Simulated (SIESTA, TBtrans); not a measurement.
# Transport through 3 layers of MgO(001) between ordered CoFe, Fe at both faces (100) leads (relaxed at zero bias, lead layers held), part 3 of 4

Aim: how much does the transmission of 3 layers of MgO(001) between ordered CoFe, Fe at both faces (100) leads (relaxed at zero bias, lead layers held) hang on the level of theory, and what does each level cost? The current runs along the third cell vector; the first and last atoms are layers of the leads.

SIESTA 5.4.2 and TBtrans 5.4.2; PBE, numerical atomic orbitals (DZP), PseudoDojo norm-conserving files converted to PSML; other levels are named step by step (the session's first sound run).

So far. Step 3 (One principal layer of the lead): SIESTA lists orbital radii in bohr. The longest on the lead's atoms, 6.58 bohr, is 3.48 Å, so two such orbitals overlap up to 6.96 Å; the nearest atoms of layers two apart are 10.20 Å apart. The projectors of the pseudopotentials let the Hamiltonian reach a little farther than the overlap. Step 4 (The junction at zero bias, case PBE, DZP, periodic): This run is periodic; the leads' self-energies come in only at the next step.

### Step 5. T(E) at 0 V, case PBE, DZP, periodic

This step: PBE, numerical atomic orbitals (DZP), PseudoDojo norm-conserving files converted to PSML; Hamiltonian of the periodic cell between leads' self-energies (TBtrans 5.4.2).

With the Hamiltonian fixed, the transmission follows on an energy grid along the real axis; no further self-consistency is needed.

File TBT.fdf:

```
TS.Voltage 0 eV
TBT.HS DEV.TSHS
%block TBT.k
  18 0 0 0.0
  0 18 0 0.0
  0 0 1 0.0
%endblock TBT.k
%block TBT.Contour.line
  from -1.02 eV to 1.02 eV
  delta 0.04 eV
  method mid-rule
%endblock TBT.Contour.line
TBT.T.Bulk true
TBT.DOS.Gf true
TBT.T.Eig 0
TBT.Elecs.Eta 0.0001 eV
%include DEV.fdf
```

Launch:

```sh
OMP_NUM_THREADS=1 mpirun -n 4 tbtrans TBT.fdf > periodic.tbt0.out
```

Output:

```text
[set-up: chosen lines alone; mixer, timer, moment and ruler lines and repeats of a warning are left out throughout]
                           *  WELCOME TO TBtrans  *
reinit: Reading from file TBT.fdf
reinit: System Label: DEV
tbt: Number of transport k-points = 164
tbt: Electronic temperature (reference)             =  300.0000 K
tbt: No applied bias
tbt:           >> Electrodes <<
tbt: >> Left
tbt:   Chemical shift                               =    0.000000 eV
tbt:   Electronic temperature                       =  300.000000 K
tbt:   Electrode self-energy imaginary Eta          =  0.1000E-03 eV
tbt: >> Right
tbt:   Chemical shift                               =    0.000000 eV
tbt:   Electronic temperature                       =  300.000000 K
tbt:   Electrode self-energy imaginary Eta          =  0.1000E-03 eV
ts:              >> TBtrans contour <<
 Left principal cell is perfect!
 Right principal cell is perfect!
Region (11): [A]-device
  [ 7 -- 17 ]
  [ 1 -- 6 ]
  [ 18 -- 23 ]
  [ 14 -- 17 ]
Region (3): [TRI] device region
tbt: [memory] sum of electrode and sparse: 9.730 MB
tbt: Estimated file size of DEV.TBT_UP.nc: 12.518 MB
[...]
Currents (ensure entire Fermi function window):
Left -> Right, V [V] / I [A]:  0.00000     V /  0.00000     A
Left -> Right, V [V] / P [W]:  0.00000     V /  0.00000     W
[...]
tbt: Estimated file size of DEV.TBT_DN.nc: 12.518 MB
[...]
Currents (ensure entire Fermi function window):
Left -> Right, V [V] / I [A]:  0.00000     V /  0.00000     A
Left -> Right, V [V] / P [W]:  0.00000     V /  0.00000     W
```

Run time: 8.7 min. Hardware: 4 MPI ranks of Arm Neoverse V2, shared host; peak memory 0.29 GiB.

This step gave:

```
transmission of spin up   : 0.01760
transmission of spin down : 4.48e-4
open channels, spin up    : 1.157
open channels, spin down  : 0.7736
conductance               : 0.009847 G₀
conductance per area      : 9.35e12 S/m²
thermopower               : 22.70 μV/K
```

Each spin. Transmission against energy, zero at the Fermi level:

| energy (eV) | up | down |
| --- | --- | --- |
| -1.000 | 0.00287 | 0.00227 |
| -0.920 | 0.00159 | 0.00391 |
| -0.800 | 0.0175 | 0.00244 |
| -0.760 | 0.0233 | 0.00164 |
| -0.720 | 0.0224 | 0.00162 |
| -0.640 | 0.0237 | 9.5e-4 |
| -0.600 | 0.0233 | 6.8e-4 |
| -0.520 | 0.0207 | 2.3e-4 |
| -0.440 | 0.0201 | 5.5e-5 |
| -0.400 | 0.0219 | 2.9e-5 |
| -0.320 | 0.0197 | 1.2e-5 |
| -0.240 | 0.0189 | 2.6e-5 |
| -0.160 | 0.0190 | 0.00245 |
| -0.040 | 0.0178 | 0.00215 |
| 0.000 | 0.0176 | 4.5e-4 |
| 0.040 | 0.0173 | 3.0e-4 |
| 0.160 | 0.0165 | 6.6e-4 |
| 0.240 | 0.0162 | 7.6e-4 |
| 0.320 | 0.0156 | 6.5e-4 |
| 0.440 | 0.0151 | 6.0e-4 |
| 0.520 | 0.0147 | 6.4e-4 |
| 0.600 | 0.0144 | 0.00674 |
| 0.720 | 0.0140 | 9.2e-4 |
| 0.800 | 0.0138 | 0.00527 |
| 0.920 | 0.0135 | 0.00430 |
| 1.000 | 0.0134 | 0.00754 |

At the mean Fermi level; k in fractions of b1, b2. Transmission by k, spin up, the first 40 of 164 rows:

| k1 | k2 | weight | t |
| --- | --- | --- | --- |
| -0.4444 | 0 | 0.006173 | 0.001786 |
| -0.3889 | 0 | 0.006173 | 0.001036 |
| -0.3333 | 0 | 0.006173 | 0.00109 |
| -0.2778 | 0 | 0.006173 | 7.51e-6 |
| -0.2222 | 0 | 0.006173 | 0.007336 |
| -0.1667 | 0 | 0.006173 | 0.05162 |
| -0.1111 | 0 | 0.006173 | 0.1703 |
| -0.05556 | 0 | 0.006173 | 0.3266 |
| 0 | 0 | 0.003086 | 0.3983 |
| 0.5 | 0 | 0.003086 | 1.46e-12 |
| -0.4444 | 0.05556 | 0.006173 | 9.48e-4 |
| -0.3889 | 0.05556 | 0.006173 | 0.001615 |
| -0.3333 | 0.05556 | 0.006173 | 9.29e-4 |
| -0.2778 | 0.05556 | 0.006173 | 1.30e-5 |
| -0.2222 | 0.05556 | 0.006173 | 0.005909 |
| -0.1667 | 0.05556 | 0.006173 | 0.04045 |
| -0.1111 | 0.05556 | 0.006173 | 0.1345 |
| -0.05556 | 0.05556 | 0.006173 | 0.2644 |
| 0 | 0.05556 | 0.006173 | 0.3266 |
| 0.05556 | 0.05556 | 0.006173 | 0.2644 |
| 0.1111 | 0.05556 | 0.006173 | 0.1345 |
| 0.1667 | 0.05556 | 0.006173 | 0.04045 |
| 0.2222 | 0.05556 | 0.006173 | 0.005909 |
| 0.2778 | 0.05556 | 0.006173 | 1.30e-5 |
| 0.3333 | 0.05556 | 0.006173 | 9.29e-4 |
| 0.3889 | 0.05556 | 0.006173 | 0.001615 |
| 0.4444 | 0.05556 | 0.006173 | 9.48e-4 |
| 0.5 | 0.05556 | 0.006173 | 0.004948 |
| -0.4444 | 0.1111 | 0.006173 | 2.29e-4 |
| -0.3889 | 0.1111 | 0.006173 | 2.06e-4 |
| -0.3333 | 0.1111 | 0.006173 | 1.79e-4 |
| -0.2778 | 0.1111 | 0.006173 | 3.29e-6 |
| -0.2222 | 0.1111 | 0.006173 | 0.003746 |
| -0.1667 | 0.1111 | 0.006173 | 0.02018 |
| -0.1111 | 0.1111 | 0.006173 | 0.06596 |
| -0.05556 | 0.1111 | 0.006173 | 0.1345 |
| 0 | 0.1111 | 0.006173 | 0.1703 |
| 0.05556 | 0.1111 | 0.006173 | 0.1345 |
| 0.1111 | 0.1111 | 0.006173 | 0.06596 |
| 0.1667 | 0.1111 | 0.006173 | 0.02018 |

Mulliken DOS an atom, spin up over height of the atomic layer and energy from the Fermi level.

Values in states/eV, 22 rows by 8 columns, each cell a mean:
```
0.150 0.154 0.026 0.006 0.026 0.153 0.126 0.144
0.145 0.151 0.025 0.006 0.025 0.149 0.121 0.138
0.142 0.154 0.025 0.006 0.026 0.153 0.125 0.140
0.138 0.157 0.025 0.006 0.026 0.155 0.125 0.136
0.138 0.165 0.026 0.006 0.026 0.165 0.133 0.142
0.136 0.163 0.025 0.006 0.025 0.160 0.129 0.137
0.143 0.171 0.026 0.006 0.026 0.170 0.137 0.145
0.143 0.170 0.025 0.006 0.025 0.167 0.135 0.143
0.142 0.168 0.025 0.006 0.025 0.167 0.134 0.146
0.141 0.165 0.024 0.006 0.024 0.167 0.133 0.151
0.147 0.171 0.024 0.006 0.024 0.176 0.144 0.172
0.145 0.171 0.024 0.006 0.024 0.172 0.135 0.163
0.142 0.174 0.024 0.006 0.024 0.172 0.130 0.157
0.129 0.161 0.022 0.006 0.022 0.161 0.121 0.143
0.131 0.181 0.026 0.007 0.025 0.177 0.128 0.151
0.134 0.176 0.022 0.006 0.022 0.169 0.127 0.150
0.130 0.166 0.021 0.006 0.021 0.169 0.128 0.157
0.133 0.163 0.020 0.006 0.021 0.166 0.130 0.162
0.138 0.157 0.019 0.005 0.019 0.160 0.133 0.158
0.148 0.156 0.018 0.005 0.018 0.158 0.141 0.152
0.198 0.168 0.016 0.004 0.017 0.182 0.210 0.208
0.309 0.222 0.017 0.004 0.017 0.240 0.309 0.302
```
Columns: height of the atomic layer (Å) from 9.29 to 22.2 (not evenly spaced); rows upwards: energy from the Fermi level (eV) from -1 to 1.

At the mean Fermi level; k in fractions of b1, b2. Transmission by k, spin down, the first 40 of 164 rows:

| k1 | k2 | weight | t |
| --- | --- | --- | --- |
| -0.4444 | 0 | 0.006173 | 0.001268 |
| -0.3889 | 0 | 0.006173 | 0.001985 |
| -0.3333 | 0 | 0.006173 | 1.45e-4 |
| -0.2778 | 0 | 0.006173 | 6.17e-11 |
| -0.2222 | 0 | 0.006173 | 3.79e-10 |
| -0.1667 | 0 | 0.006173 | 4.93e-4 |
| -0.1111 | 0 | 0.006173 | 0.001106 |
| -0.05556 | 0 | 0.006173 | 1.99e-4 |
| 0 | 0 | 0.003086 | 2.14e-6 |
| 0.5 | 0 | 0.003086 | 3.94e-4 |
| -0.4444 | 0.05556 | 0.006173 | 0.001776 |
| -0.3889 | 0.05556 | 0.006173 | 0.001705 |
| -0.3333 | 0.05556 | 0.006173 | 2.01e-5 |
| -0.2778 | 0.05556 | 0.006173 | 1.08e-11 |
| -0.2222 | 0.05556 | 0.006173 | 1.31e-11 |
| -0.1667 | 0.05556 | 0.006173 | 2.59e-4 |
| -0.1111 | 0.05556 | 0.006173 | 3.09e-4 |
| -0.05556 | 0.05556 | 0.006173 | 1.93e-5 |
| 0 | 0.05556 | 0.006173 | 1.99e-4 |
| 0.05556 | 0.05556 | 0.006173 | 1.93e-5 |
| 0.1111 | 0.05556 | 0.006173 | 3.09e-4 |
| 0.1667 | 0.05556 | 0.006173 | 2.59e-4 |
| 0.2222 | 0.05556 | 0.006173 | 1.31e-11 |
| 0.2778 | 0.05556 | 0.006173 | 1.08e-11 |
| 0.3333 | 0.05556 | 0.006173 | 2.01e-5 |
| 0.3889 | 0.05556 | 0.006173 | 0.001705 |
| 0.4444 | 0.05556 | 0.006173 | 0.001776 |
| 0.5 | 0.05556 | 0.006173 | 0.001206 |
| -0.4444 | 0.1111 | 0.006173 | 1.36e-4 |
| -0.3889 | 0.1111 | 0.006173 | 7.45e-4 |
| -0.3333 | 0.1111 | 0.006173 | 0.001629 |
| -0.2778 | 0.1111 | 0.006173 | 5.71e-12 |
| -0.2222 | 0.1111 | 0.006173 | 3.58e-12 |
| -0.1667 | 0.1111 | 0.006173 | 1.95e-5 |
| -0.1111 | 0.1111 | 0.006173 | 1.04e-4 |
| -0.05556 | 0.1111 | 0.006173 | 3.09e-4 |
| 0 | 0.1111 | 0.006173 | 0.001106 |
| 0.05556 | 0.1111 | 0.006173 | 3.09e-4 |
| 0.1111 | 0.1111 | 0.006173 | 1.04e-4 |
| 0.1667 | 0.1111 | 0.006173 | 1.95e-5 |

Mulliken DOS an atom, spin down over height of the atomic layer and energy from the Fermi level.

log10 of the mean of each cell in states/eV. Values, 12 rows by 8 columns:
```
 0.2  0.0 -1.7 -2.1 -1.7  0.0  0.1  0.2
 0.2  0.0 -1.6 -2.4 -1.6  0.0  0.2  0.2
 0.5  0.4 -1.3 -2.4 -1.5  0.1  0.3  0.3
 0.1  0.0 -1.7 -2.5 -1.6  0.0  0.1  0.3
-0.2  0.0 -1.8 -2.6 -1.7  0.0 -0.2  0.2
-0.6 -0.2 -1.9 -2.8 -1.9 -0.2 -0.6 -0.1
-0.9 -0.2 -1.7 -3.0 -1.6 -0.1 -0.8 -0.4
-1.5 -0.7 -2.5 -3.8 -2.7 -0.8 -1.5 -1.1
-0.4  0.1 -1.9 -3.4 -2.7 -1.0 -1.6 -1.2
-1.2 -0.6 -2.0 -3.3 -2.3 -1.0 -1.5 -1.1
-0.7 -0.9 -2.1 -3.5 -2.1 -0.9 -0.7 -0.9
-0.3 -0.7 -1.8 -3.3 -1.8 -0.7 -0.3 -0.9
```
Columns: height of the atomic layer (Å) from 9.29 to 22.2 (not evenly spaced); rows upwards: energy from the Fermi level (eV) from -1 to 1.

Each spin. Open channels of the lead against energy, zero at the Fermi level:

| energy (eV) | up | down |
| --- | --- | --- |
| -1.000 | 1.20 | 0.986 |
| -0.920 | 0.987 | 0.863 |
| -0.880 | 0.947 | 0.838 |
| -0.800 | 0.928 | 0.875 |
| -0.720 | 0.941 | 0.567 |
| -0.640 | 0.966 | 0.283 |
| -0.600 | 0.978 | 0.210 |
| -0.520 | 0.978 | 0.173 |
| -0.440 | 1.00 | 0.160 |
| -0.360 | 1.07 | 0.213 |
| -0.320 | 1.09 | 0.194 |
| -0.240 | 1.11 | 0.299 |
| -0.160 | 1.10 | 0.373 |
| -0.120 | 1.14 | 0.447 |
| -0.040 | 1.13 | 0.595 |
| 0.000 | 1.16 | 0.774 |
| 0.040 | 1.16 | 0.866 |
| 0.120 | 1.17 | 1.34 |
| 0.160 | 1.14 | 1.79 |
| 0.240 | 1.19 | 2.01 |
| 0.320 | 1.17 | 2.26 |
| 0.360 | 1.19 | 2.34 |
| 0.440 | 1.24 | 2.45 |
| 0.520 | 1.22 | 2.43 |
| 0.600 | 1.23 | 2.44 |
| 0.640 | 1.24 | 2.31 |
| 0.720 | 1.23 | 2.22 |
| 0.800 | 1.23 | 2.32 |
| 0.880 | 1.21 | 2.00 |
| 0.920 | 1.21 | 1.78 |
| 1.000 | 1.23 | 1.66 |

Each spin; device region. The density of states by energy, zero at the Fermi level; read off at these points; values in states/eV:

| energy (eV) | up | down |
| --- | --- | --- |
| -1.000 | 1.65 | 1.70 |
| -0.960 | 1.35 | 1.70 |
| -0.880 | 1.08 | 1.26 |
| -0.840 | 0.843 | 1.15 |
| -0.800 | 0.826 | 1.04 |
| -0.720 | 0.840 | 0.506 |
| -0.680 | 0.818 | 0.458 |
| -0.640 | 0.849 | 0.334 |
| -0.560 | 0.831 | 1.50 |
| -0.520 | 0.837 | 0.167 |
| -0.440 | 0.834 | 0.187 |
| -0.400 | 0.891 | 0.246 |
| -0.360 | 0.812 | 7.48 |
| -0.320 | 0.981 | 0.270 |
| -0.280 | 0.813 | 0.486 |
| -0.240 | 0.814 | 0.384 |
| -0.200 | 0.813 | 0.601 |
| -0.160 | 0.898 | 1.51 |
| -0.120 | 0.882 | 1.72 |
| -0.080 | 0.893 | 3.61 |
| -0.040 | 0.886 | 1.67 |
| 0.000 | 0.907 | 3.07 |
| 0.040 | 0.910 | 1.54 |
| 0.080 | 0.933 | 2.49 |
| 0.120 | 0.866 | 2.65 |
| 0.200 | 0.847 | 3.92 |
| 0.240 | 0.881 | 5.03 |
| 0.280 | 0.869 | 4.62 |
| 0.360 | 0.885 | 5.57 |
| 0.400 | 0.884 | 5.95 |
| 0.440 | 0.882 | 6.47 |
| 0.520 | 0.836 | 8.37 |
| 0.560 | 0.827 | 17.4 |
| 0.640 | 0.865 | 6.94 |
| 0.680 | 0.815 | 7.39 |
| 0.720 | 0.823 | 6.77 |
| 0.800 | 0.826 | 7.99 |
| 0.840 | 0.813 | 6.68 |
| 0.880 | 0.816 | 7.36 |
| 0.960 | 0.844 | 6.24 |
| 1.000 | 0.844 | 5.67 |

The conductance is 0.00985 G0. The thermopower is positive, since T(E) falls through the Fermi level. By hand: With G0 = 2e²/h = 77.48 µS, G = 0.00985 × 77.48 µS = 0.763 µS, a resistance of 1.31 MΩ a cell. Mott's formula S = −(π²k²T/3e) d ln T/dE has the factor 7.33 µV/K × eV at 300 K; T(−0.05 eV) = 0.02336 and T(+0.05 eV) = 0.01760 give a slope of -2.83 per eV and S ≈ 20.7 µV/K, against 22.7 from the full integral. Per area that is a resistance of 0.107 Ω µm². The largest transmission for spin up lies at normal incidence, 0.40. The largest transmission for spin down lies at k = (-0.28, 0.22), 0.0052.

### Step 6. The junction at zero bias, case basis SZP

This step: PBE, numerical atomic orbitals (SZP), PseudoDojo norm-conserving files converted to PSML; periodic run of the junction (SIESTA 5.4.2).

Changed here: basis SZP. A smaller basis is cheaper as a rule and a larger one more complete; the conductance shows what that is worth. The electrode was run again at this level first.

File DEV.fdf:

```
SystemLabel DEV
NumberOfAtoms 23
NumberOfSpecies 4
%block ChemicalSpeciesLabel
  1 27 Co
  2 26 Fe
  3 8 O
  4 12 Mg
%endblock ChemicalSpeciesLabel
LatticeConstant 1.0 Ang
%block LatticeVectors
  2.857000 0.000000 0.000000
  0.000000 2.857000 0.000000
  0.000000 0.000000 31.516000
%endblock LatticeVectors
AtomicCoordinatesFormat Ang
%block AtomicCoordinatesAndAtomicSpecies
  0.000000 0.000000 0.714250 1
  1.428500 1.428500 2.142750 2
  0.000000 0.000000 3.571250 1
  1.428500 1.428500 4.999750 2
  0.000000 0.000000 6.428250 1
  1.428500 1.428500 7.856750 2
  0.000000 0.000000 9.292008 1
  1.428500 1.428500 10.632055 2
  1.428500 1.428500 12.871188 3
  0.000000 0.000000 12.831297 4
  0.000000 -0.000000 15.044716 3
  1.428500 1.428500 15.055730 4
  1.428500 1.428500 17.223700 3
  -0.000000 0.000000 17.278653 4
  1.428500 1.428500 19.467324 2
  -0.000000 0.000000 20.797807 1
  1.428500 1.428500 22.248066 2
  0.000000 0.000000 23.659250 1
  1.428500 1.428500 25.087750 2
  0.000000 0.000000 26.516250 1
  1.428500 1.428500 27.944750 2
  0.000000 0.000000 29.373250 1
  1.428500 1.428500 30.801750 2
%endblock AtomicCoordinatesAndAtomicSpecies
%block DM.InitSpin
  1 1.80
  2 2.60
  3 1.80
  4 2.60
  5 1.80
  6 2.60
  7 1.80
  8 2.60
  15 2.60
  16 1.80
  17 2.60
  18 1.80
  19 2.60
  20 1.80
  21 2.60
  22 1.80
  23 2.60
%endblock DM.InitSpin
XC.Functional GGA
XC.Authors PBE
PAO.BasisSize SZP
PAO.EnergyShift 0.01 Ry
PAO.SplitNorm 0.15
Mesh.Cutoff 300 Ry
ElectronicTemperature 300 K
Spin polarized
MaxSCFIterations 200
SCF.MustConverge true
SCF.DM.Tolerance 0.0001
SCF.H.Tolerance 0.001 eV
SCF.Mixer.Method Pulay
SCF.Mixer.Weight 0.05
SCF.Mixer.History 10
WriteMullikenPop 1
%block kgrid.MonkhorstPack
  10 0 0 0.0
  0 10 0 0.0
  0 0 2 0.0
%endblock kgrid.MonkhorstPack
%block TS.Elecs
  Left
  Right
%endblock TS.Elecs
%block TS.Elec.Left
  HS ELEC.TSHS
  DM-init bulk
  chemical-potential Left
  semi-inf-direction -A3
  electrode-position 1
  bulk true
  Eta 0.0001 eV
  Out-of-core true
  tbt.Out-of-core false
%endblock TS.Elec.Left
%block TS.Elec.Right
  HS ELEC.TSHS
  DM-init bulk
  chemical-potential Right
  semi-inf-direction +A3
  electrode-position end -1
  bulk true
  Eta 0.0001 eV
  Out-of-core true
  tbt.Out-of-core false
%endblock TS.Elec.Right
%block TS.ChemPots
  Left
  Right
%endblock TS.ChemPots
%block TS.ChemPot.Left
  mu V/2
  contour.eq
    begin
      C-Left
      T-Left
    end
%endblock TS.ChemPot.Left
%block TS.Contour.C-Left
  part circle
  from -120.0 eV + V/2 to -10 kT + V/2
  points 40
  method g-legendre
%endblock TS.Contour.C-Left
%block TS.Contour.T-Left
  part tail
  from prev to inf
  points 10
  method g-fermi
%endblock TS.Contour.T-Left
%block TS.ChemPot.Right
  mu -V/2
  contour.eq
    begin
      C-Right
      T-Right
    end
%endblock TS.ChemPot.Right
%block TS.Contour.C-Right
  part circle
  from -120.0 eV - V/2 to -10 kT - V/2
  points 40
  method g-legendre
%endblock TS.Contour.C-Right
%block TS.Contour.T-Right
  part tail
  from prev to inf
  points 10
  method g-fermi
%endblock TS.Contour.T-Right
TS.Elecs.Neglect.Principal true
TS.Contours.Eq.Pole 2.5 eV
%block TS.Contours.nEq
  neq
%endblock TS.Contours.nEq
%block TS.Contour.nEq.neq
  part line
  from -|V|/2 - 5 kT to |V|/2 + 5 kT
  delta 0.02 eV
  method mid-rule
%endblock TS.Contour.nEq.neq
Diag.ParallelOverK true
SaveElectrostaticPotential true
DM.UseSaveDM true
SolutionMethod diagon
TS.HS.Save true
```

Launch:

```sh
OMP_NUM_THREADS=1 mpirun -n 4 siesta DEV.fdf > szp.scf0.out
```

Output:

```text
[...]
initatomlists: Number of atoms, orbitals, and projectors:     23   272   369
siesta: k-grid: Number of k-points = 116
Attempting to read DM from file... Failed...
InitMesh: MESH = 30 x 30 x 360 = 324000
[...]
iscf     Eharris(eV)        E_KS(eV)     FreeEng(eV)     dDmax    Ef(eV) dHmax(eV)
[...]
scf:   40   -70185.058143   -70185.058143   -70185.084840  0.000031 -3.233398  0.001080
   scf:   41   -70185.058146   -70185.058144   -70185.084841  0.000058 -3.233375  0.001275
   scf:   42   -70185.058126   -70185.058135   -70185.084842  0.000085 -3.233429  0.001283
   scf:   43   -70185.058120   -70185.058127   -70185.084842  0.000035 -3.233460  0.000751
[...]
SCF Convergence by DM+H criterion
max |DM_out - DM_in|         :     0.0000353809
max |H_out - H_in|      (eV) :     0.0007511703
SCF cycle converged after 43 iterations
siesta:         Total =  -70185.058127
siesta:         Fermi =      -3.233460
Job completed
```

The job ended after 4 min (4 MPI ranks; peak memory 1 GiB).

This step gave:

| Quantity | Value |
| --- | --- |
| free energy | -70185.0848 eV |
| Fermi energy | -3.233 eV |
| orbitals | 272 |

Mulliken moment by atom:

| atom | Mulliken moment (μB) |
| --- | --- |
| Co1 | 1.78 |
| Fe2 | 2.95 |
| Co3 | 1.78 |
| Fe4 | 2.96 |
| Co5 | 1.77 |
| Fe6 | 2.92 |
| Co7 | 1.77 |
| Fe8 | 3.07 |
| O9 | 0.04 |
| Mg10 | -0.07 |
| O11 | 0.01 |
| Mg12 | 0.01 |
| O13 | 0.04 |
| Mg14 | -0.07 |
| Fe15 | 3.06 |
| Co16 | 1.77 |
| Fe17 | 2.92 |
| Co18 | 1.77 |
| Fe19 | 2.95 |
| Co20 | 1.78 |
| Fe21 | 2.95 |
| Co22 | 1.78 |
| Fe23 | 2.94 |

The largest force on an atom between the electrode layers is 0.37 eV/Å.

(Part 3 of 4 ends here.)

[Logs are printed without paths, hosts, clocks, repeated set-up lines and the standing remarks that a program may print on its own settings, such as how far it seeks lower states.]

[Hosts, paths, dates, database ids (printed as entryN), source tags and the programs' standing remarks are cut or masked in the printed files.]

[The hand estimate by Mott's formula is printed only where it lies within 25 % of the full integral.]
